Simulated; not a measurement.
# A MgS/LiCl heterostructure: alignment and tunnelling, part 2 of 3

Wanted: offsets, T(E) and decay with thickness for MgS/LiCl. The lead is MgS rock salt(001) and the layer set into it LiCl rock salt(001), on a common net of side 3.698 Å (+0.0 % and +1.6 % against typed lattice constants near PBE's). Layer spacings come from each crystal relaxed along the normal on that net, and the joins take the mean spacing. The first steps treat the bulk crystals alone. r2SCAN has lattice constants of its own, so the true strain differs.

r2SCAN DFT, plane waves, PAW files (the session's first sound run).

So far, slowest decay in the lead, at its filling level (Å⁻¹): step 6 (transmission through the layer, stack MgS 7 / LiCl 1 …) 0.266.

The structure was built from a prototype and need not be the compound's stable phase.

**8. Transmission through the layer, stack MgS 7 / LiCl 3, barrier thickness 7.58 Å**

System of this step: MgS (7) / LiCl (3). The cell holds 20 atoms: 7 S, 7 Mg, 3 Cl and 3 Li. Cell: a = 3.698 Å, b = 3.698 Å, c = 25.698 Å, α = 90.0°, β = 90.0°, γ = 90.0°. Regions: 0: MgS, 14 atoms (7 S and 7 Mg); 1: LiCl, 6 atoms (3 Cl and 3 Li). The structure's axis is c.

input.yaml reads:

```yaml
crystal:
  lattice:
    - [3.698, 0.0, 0.0]
    - [0.0, 3.698, 0.0]
    - [0.0, 0.0, 25.6977694245]
  atoms:
    - { symbol: S, position: [0.0, 0.0, 0.0] }
    - { symbol: Mg, position: [0.5, 0.5, 0.0] }
    - { symbol: S, position: [0.5, 0.5, 0.1009110286] }
    - { symbol: Mg, position: [0.0, 0.0, 0.1009110286] }
    - { symbol: S, position: [0.0, 0.0, 0.2018220571] }
    - { symbol: Mg, position: [0.5, 0.5, 0.2018220571] }
    - { symbol: S, position: [0.5, 0.5, 0.3027330857] }
    - { symbol: Mg, position: [0.0, 0.0, 0.3027330857] }
    - { symbol: S, position: [0.0, 0.0, 0.4036441143] }
    - { symbol: Mg, position: [0.5, 0.5, 0.4036441143] }
    - { symbol: S, position: [0.5, 0.5, 0.5045551429] }
    - { symbol: Mg, position: [0.0, 0.0, 0.5045551429] }
    - { symbol: S, position: [0.0, 0.0, 0.6054661714] }
    - { symbol: Mg, position: [0.5, 0.5, 0.6054661714] }
    - { symbol: Cl, position: [0.5, 0.5, 0.704858819] }
    - { symbol: Li, position: [0.0, 0.0, 0.704858819] }
    - { symbol: Cl, position: [0.0, 0.0, 0.8027330857] }
    - { symbol: Li, position: [0.5, 0.5, 0.8027330857] }
    - { symbol: Cl, position: [0.5, 0.5, 0.9006073524] }
    - { symbol: Li, position: [0.0, 0.0, 0.9006073524] }
kpoints:
  mp_grid: { grid: [8, 8, 1] }
scf:
  occupations: { method: fixed }
  max_iter: 120
hamiltonian:
  xc: r2scan
output:
  eigenvalues: true
  transmission:
    leads: [[6, 8]]
    kpoints: [[0.0, 0.0]]
    e_range: [-1.5, 5.4]
    de: 0.09
  write_potential: true
  write_density: true
  volumetric_format: npy
```

Started as:

```
$ dft run input.yaml --threads 4 --pin off --max-ram 10240MiB --backend cpu --events-out ev --progress --plain --runs-dir out
```

It took 21 s on 4 threads of Arm Neoverse V2, shared host; peak memory 1.8 GiB; 81 s of CPU time.

One spin. Table of transmission, mean over the listed wavevectors by energy, zero at the highest filled level on the SCF mesh:

```csv
energy (eV),"transmission, mean over the listed wavevectors"
-1.50,0.00410
-1.23,0.00333
-1.05,0.00286
-0.78,0.00219
-0.60,0.00176
-0.33,0.00109
-0.06,3.3e-4
0.03,5.6e-5
0.12,0
0.39,0
0.66,0
0.84,0
1.11,0
1.29,0
1.56,0
1.83,0
2.01,0
2.28,0
2.55,0
2.73,0
3.00,0
3.18,0
3.45,0
3.72,3.0e-4
3.90,0.00124
4.17,0.0101
4.44,0.196
4.62,0.931
4.89,0.766
5.07,0.759
5.34,0.858
```

At the listed wavevectors the lead's channels close after +0.03 eV and open again at +3.54 eV (grid energies). At +3.74 eV, 0.2 eV over the upper of these grid energies, the mean transmission is 3.7e-4, and at -0.17 eV it is 6.5e-4. In the worse lead the potential repeats within 1.1 meV, which the program lets pass.

**9. T(E) of the stack, stack MgS 7 / LiCl 4, barrier thickness 10.1 Å**

System of this step: MgS (7) / LiCl (4). The cell holds 22 atoms: 7 S, 7 Mg, 4 Cl and 4 Li. Cell: a = 3.698 Å, b = 3.698 Å, c = 28.334 Å, α = 86.3°, β = 86.3°, γ = 90.0°. Regions: 0: MgS, 14 atoms (7 S and 7 Mg); 1: LiCl, 8 atoms (4 Cl and 4 Li). The structure's axis is c.

input.yaml reads:

```yaml
crystal:
  lattice:
    - [3.698, 0.0, 0.0]
    - [0.0, 3.698, 0.0]
    - [1.849, 1.849, 28.212919762]
  atoms:
    - { symbol: S, position: [0.0, 0.0, 0.0] }
    - { symbol: Mg, position: [0.5, 0.5, 0.0] }
    - { symbol: S, position: [0.4540425386, 0.4540425386, 0.0919149229] }
    - { symbol: Mg, position: [-0.0459574614, -0.0459574614, 0.0919149229] }
    - { symbol: S, position: [-0.0919149229, -0.0919149229, 0.1838298458] }
    - { symbol: Mg, position: [0.4080850771, 0.4080850771, 0.1838298458] }
    - { symbol: S, position: [0.3621276157, 0.3621276157, 0.2757447687] }
    - { symbol: Mg, position: [-0.1378723843, -0.1378723843, 0.2757447687] }
    - { symbol: S, position: [-0.1838298458, -0.1838298458, 0.3676596916] }
    - { symbol: Mg, position: [0.3161701542, 0.3161701542, 0.3676596916] }
    - { symbol: S, position: [0.2702126928, 0.2702126928, 0.4595746145] }
    - { symbol: Mg, position: [-0.2297873072, -0.2297873072, 0.4595746145] }
    - { symbol: S, position: [-0.2757447687, -0.2757447687, 0.5514895374] }
    - { symbol: Mg, position: [0.2242552313, 0.2242552313, 0.5514895374] }
    - { symbol: Cl, position: [0.1789892794, 0.1789892794, 0.6420214413] }
    - { symbol: Li, position: [-0.3210107206, -0.3210107206, 0.6420214413] }
    - { symbol: Cl, position: [-0.3655851631, -0.3655851631, 0.7311703262] }
    - { symbol: Li, position: [0.1344148369, 0.1344148369, 0.7311703262] }
    - { symbol: Cl, position: [0.0898403944, 0.0898403944, 0.8203192112] }
    - { symbol: Li, position: [-0.4101596056, -0.4101596056, 0.8203192112] }
    - { symbol: Cl, position: [-0.454734048, -0.454734048, 0.9094680961] }
    - { symbol: Li, position: [0.045265952, 0.045265952, 0.9094680961] }
kpoints:
  mp_grid: { grid: [8, 8, 1] }
scf:
  occupations: { method: fixed }
  max_iter: 120
hamiltonian:
  xc: r2scan
output:
  eigenvalues: true
  transmission:
    leads: [[6, 8]]
    kpoints: [[0.0, 0.0]]
    e_range: [-1.5, 5.4]
    de: 0.09
  write_potential: true
  write_density: true
  volumetric_format: npy
```

Wall time 32 s (4 threads); peak memory 2.2 GiB; 2 min of CPU time.

At the listed wavevectors the lead's channels close after +0.03 eV and open again at +3.54 eV (grid energies). At +3.74 eV, 0.2 eV over the upper of these grid energies, the mean transmission is 6.5e-5, and at -0.17 eV it is 4.1e-5. In the worse lead the potential repeats within 1.2 meV, which the program lets pass.

**10. T(E) of the stack, stack MgS 7 / LiCl 5, barrier thickness 12.61 Å**

System of this step: MgS (7) / LiCl (5). The cell holds 24 atoms: 7 S, 7 Mg, 5 Cl and 5 Li. Its edges and angles: a = 3.698 Å, b = 3.698 Å, c = 30.728 Å, α = 90.0°, β = 90.0°, γ = 90.0°. Regions: 0: MgS, 14 atoms (7 S and 7 Mg); 1: LiCl, 10 atoms (5 Cl and 5 Li). The structure's axis is c.

input.yaml reads:

```yaml
crystal:
  lattice:
    - [3.698, 0.0, 0.0]
    - [0.0, 3.698, 0.0]
    - [0.0, 0.0, 30.7280700994]
  atoms:
    - { symbol: S, position: [0.0, 0.0, 0.0] }
    - { symbol: Mg, position: [0.5, 0.5, 0.0] }
    - { symbol: S, position: [0.5, 0.5, 0.0843915136] }
    - { symbol: Mg, position: [0.0, 0.0, 0.0843915136] }
    - { symbol: S, position: [0.0, 0.0, 0.1687830271] }
    - { symbol: Mg, position: [0.5, 0.5, 0.1687830271] }
    - { symbol: S, position: [0.5, 0.5, 0.2531745407] }
    - { symbol: Mg, position: [0.0, 0.0, 0.2531745407] }
    - { symbol: S, position: [0.0, 0.0, 0.3375660543] }
    - { symbol: Mg, position: [0.5, 0.5, 0.3375660543] }
    - { symbol: S, position: [0.5, 0.5, 0.4219575678] }
    - { symbol: Mg, position: [0.0, 0.0, 0.4219575678] }
    - { symbol: S, position: [0.0, 0.0, 0.5063490814] }
    - { symbol: Mg, position: [0.5, 0.5, 0.5063490814] }
    - { symbol: Cl, position: [0.5, 0.5, 0.5894707787] }
    - { symbol: Li, position: [0.0, 0.0, 0.5894707787] }
    - { symbol: Cl, position: [0.0, 0.0, 0.6713226597] }
    - { symbol: Li, position: [0.5, 0.5, 0.6713226597] }
    - { symbol: Cl, position: [0.5, 0.5, 0.7531745407] }
    - { symbol: Li, position: [0.0, 0.0, 0.7531745407] }
    - { symbol: Cl, position: [0.0, 0.0, 0.8350264217] }
    - { symbol: Li, position: [0.5, 0.5, 0.8350264217] }
    - { symbol: Cl, position: [0.5, 0.5, 0.9168783027] }
    - { symbol: Li, position: [0.0, 0.0, 0.9168783027] }
kpoints:
  mp_grid: { grid: [8, 8, 1] }
scf:
  occupations: { method: fixed }
  max_iter: 120
hamiltonian:
  xc: r2scan
output:
  eigenvalues: true
  dos: { projected: true, e_range: [-5, 7], de: 0.05 }
  transmission:
    leads: [[6, 8]]
    kpoints: [[0.0, 0.0]]
    e_range: [-1.5, 5.4]
    de: 0.09
  write_potential: true
  write_density: true
  volumetric_format: npy
checkpoint:
  write: b5.run
  compress: false
  write_wavefunctions: false
```

Run time: 29 s. Hardware: 4 threads; peak memory 2.3 GiB.

One spin. Transmission, mean over the listed wavevectors against energy, zero at the highest filled level on the SCF mesh:

```csv
energy (eV),"transmission, mean over the listed wavevectors"
-1.5000,4.5e-5
-1.2300,2.6e-5
-0.9600,1.6e-5
-0.7800,1.2e-5
-0.5100,7.2e-6
-0.2400,3.6e-6
0.0300,2.0e-7
0.2100,0
0.4800,0
0.7500,0
1.0200,0
1.2900,0
1.4700,0
1.7400,0
2.0100,0
2.2800,0
2.4600,0
2.7300,0
3.0000,0
3.2700,0
3.5400,9.4e-7
3.7200,1.2e-5
3.9900,1.7e-4
4.2600,0.00399
4.5300,0.810
4.6200,0.956
4.7100,0.775
4.9800,0.991
5.2500,0.835
```

At the listed wavevectors the lead's channels close after +0.03 eV and open again at +3.54 eV (grid energies). At +3.74 eV, 0.2 eV over the upper of these grid energies, the mean transmission is 1.6e-5, and at -0.17 eV it is 2.7e-6. In the worse lead the potential repeats within 1.2 meV, which the program lets pass.

**11. The series together**

Times are for 4 threads of Arm Neoverse V2, shared host. Results by setting:

```csv
no.,barrier thickness (Å),potential step in the lower lead (meV),time,memory (GiB)
1,2.55,1.3,14 s,1.4
2,5.07,1.2,23 s,1.8
3,7.58,1.1,21 s,1.8
4,10.1,1.2,32 s,2.2
5,12.61,1.2,29 s,2.3
```

The runs together. Table of transmission, mean over the listed wavevectors by energy, zero at the highest filled level on the SCF mesh:

```csv
energy (eV),2.55,5.07,7.58,10.1,12.61
-1.5000,0.412,0.0404,0.00410,4.3e-4,4.5e-5
-1.2300,0.506,0.0400,0.00333,2.9e-4,2.6e-5
-1.0500,0.526,0.0378,0.00286,2.3e-4,1.9e-5
-0.9600,0.525,0.0362,0.00263,2.0e-4,1.6e-5
-0.7800,0.506,0.0323,0.00219,1.6e-4,1.2e-5
-0.5100,0.433,0.0246,0.00154,1.0e-4,7.2e-6
-0.2400,0.292,0.0145,8.5e-4,5.4e-5,3.6e-6
0.0300,0.0296,0.00116,5.6e-5,3.2e-6,2.0e-7
0.2100,0,0,0,0,0
0.4800,0,0,0,0,0
0.7500,0,0,0,0,0
1.0200,0,0,0,0,0
1.2900,0,0,0,0,0
1.4700,0,0,0,0,0
1.7400,0,0,0,0,0
2.0100,0,0,0,0,0
2.2800,0,0,0,0,0
2.4600,0,0,0,0,0
2.7300,0,0,0,0,0
3.0000,0,0,0,0,0
3.2700,0,0,0,0,0
3.5400,0.0274,1.8e-6,3.2e-5,4.9e-6,9.4e-7
3.7200,0.133,2.0e-5,3.0e-4,5.1e-5,1.2e-5
3.9900,0.364,3.8e-4,0.00243,5.4e-4,1.7e-4
4.2600,0.704,0.00822,0.0231,0.00820,0.00399
4.5300,0.988,0.459,0.717,0.727,0.810
4.6200,0.669,0.986,0.931,0.943,0.956
4.7100,0.905,0.988,0.926,0.820,0.775
4.9800,1.14,0.793,0.752,0.842,0.991
5.2500,1.46,0.751,0.816,0.999,0.835
```

**12. Aligning the bands**

This step: Band offsets by the line-up of averaged potentials, r2SCAN DFT, plane waves, PAW files.

The middles of both crystals in the thickest stack are taken as bulk-like. The averaged potential there ties each bulk run's band edges to one scale.

align.yaml reads:

```yaml
offset:
  left: { bulk: { run: MgS.run }, window: [5.815, 11.002], period: 2.5932 }
  right: { bulk: { run: LiCl.run }, window: [21.689, 25.894], period: 2.5152 }
  interface: { run: b5.run, axis: 3 }
```

Started as:

```
$ dft align-bands align.yaml -- --threads 4 --pin off
```

Run time: 0.07 s. Hardware: 4 threads.

This step gave:

```
valence-band offset                            : -2.707 eV
conduction-band offset                         : 0.9604 eV
line-up of the mean potentials                 : 1.393 eV
climb of the potential across the left window  : 2.41e-4 eV
climb of the potential across the right window : -0.006711 eV
```

The valence offset is -2.71 eV. Inside the windows the averaged potential varies by 0.0094 eV at most, within the program's limit of 0.03 eV. By hand: the valence edge lies +3.282 eV from the mean potential in the first crystal and -0.817 eV in the second, and the means differ by +1.393 eV across the join, so the offset is (-0.817) − (+3.282) + (+1.393) = -2.707 eV.

**13. The alignment as a diagram**

This step: Band alignment, r2SCAN DFT, plane waves, PAW files.

No new run: the edges on one scale.

The band alignment (eV, zero at the valence edge of the left side):

```csv
,conduction bottom,valence top
MgS (r2SCAN),3.41,0.00
LiCl (r2SCAN),4.37,-2.71
```

**14. Relaxation**

This step: r2SCAN DFT, plane waves, PAW files.

The stack is relaxed at a fixed cell, since the spacings at the joins were only estimated. The total length stays as laid. The atoms in the middle of the lead are held.

Edit input.yaml of step 10 so:

```diff
@@ -37,16 +37,7 @@
   xc: r2scan
+relax:
+  f_tol: 0.03
+  max_steps: 40
+  constraints: [{ sites: [2, 3, 4, 5, 6, 7, 8, 9, 10, 11] }]
 output:
-  eigenvalues: true
-  dos: { projected: true, e_range: [-5, 7], de: 0.05 }
-  transmission:
-    leads: [[6, 8]]
-    kpoints: [[0.0, 0.0]]
-    e_range: [-1.5, 5.4]
-    de: 0.09
-  write_potential: true
-  write_density: true
-  volumetric_format: npy
-checkpoint:
-  write: b5.run
-  compress: false
-  write_wavefunctions: false
+  forces: true
```

Started as:

```
$ dft run input.yaml --threads 4 --pin off --max-ram 10240MiB --backend cpu --events-out ev --progress --plain --runs-dir out
```

Wall time 43 s (4 threads); peak memory 2.2 GiB.

Relaxation path:

```csv
step,energy less that of the first step (eV),largest force component (eV/Å)
1,0.0000,0.3983
2,-0.0329,0.0736
3,-0.0358,0.0295
```

The run keeps the 16 symmetry operations that it works with, so distortions that break them were not tested.

The atoms that moved most (Å):

```csv
atom,dx,dy,dz,length
Li16,0.000,0.000,-0.051,0.051
Li24,0.000,0.000,0.051,0.051
Mg14,0.000,0.000,-0.039,0.039
Mg2,0.000,0.000,0.039,0.039
Cl23,0.000,0.000,-0.022,0.022
Cl15,0.000,0.000,0.022,0.022
Li18,0.000,0.000,0.017,0.017
Li22,0.000,0.000,-0.017,0.017
```

Final coordinates:

```cif
data_structure
_symmetry_space_group_name_H-M 'P 1'
_symmetry_Int_Tables_number 1
_cell_length_a 3.6980
_cell_length_b 3.6980
_cell_length_c 30.7281
_cell_angle_alpha 90.000
_cell_angle_beta 90.000
_cell_angle_gamma 90.000
_cell_volume 420.21
loop_
_atom_site_label
_atom_site_type_symbol
_atom_site_fract_x
_atom_site_fract_y
_atom_site_fract_z
_atom_site_occupancy
S1 S 0.00000 0.00000 0.99962 1
Mg2 Mg 0.50000 0.50000 0.00128 1
S3 S 0.50000 0.50000 0.08439 1
Mg4 Mg 0.00000 0.00000 0.08439 1
S5 S 0.00000 0.00000 0.16878 1
Mg6 Mg 0.50000 0.50000 0.16878 1
S7 S 0.50000 0.50000 0.25317 1
Mg8 Mg 0.00000 0.00000 0.25317 1
S9 S 0.00000 0.00000 0.33757 1
Mg10 Mg 0.50000 0.50000 0.33757 1
S11 S 0.50000 0.50000 0.42196 1
Mg12 Mg 0.00000 0.00000 0.42196 1
S13 S 0.00000 0.00000 0.50673 1
Mg14 Mg 0.50000 0.50000 0.50507 1
Cl15 Cl 0.50000 0.50000 0.59018 1
Li16 Li 0.00000 0.00000 0.58781 1
Cl17 Cl 0.00000 0.00000 0.67147 1
Li18 Li 0.50000 0.50000 0.67189 1
Cl19 Cl 0.50000 0.50000 0.75317 1
Li20 Li 0.00000 0.00000 0.75317 1
Cl21 Cl 0.00000 0.00000 0.83488 1
Li22 Li 0.50000 0.50000 0.83446 1
Cl23 Cl 0.50000 0.50000 0.91617 1
Li24 Li 0.00000 0.00000 0.91854 1
```

Numbers from this step:

| Item | Value |
| --- | --- |
| free energy | -26312.7905 eV |
| Fermi energy | 4.846 eV |

The largest force component on a free atom ends at 0.030 eV/Å.

(Part 2 of 3 ends here.)

[Logs are printed without paths, hosts, clocks, repeated set-up lines and the standing remarks that a program may print on its own settings, such as how far it seeks lower states.]

[Hosts, paths, dates, database ids (printed as entryN), source tags and the programs' standing remarks are cut or masked in the printed files.]
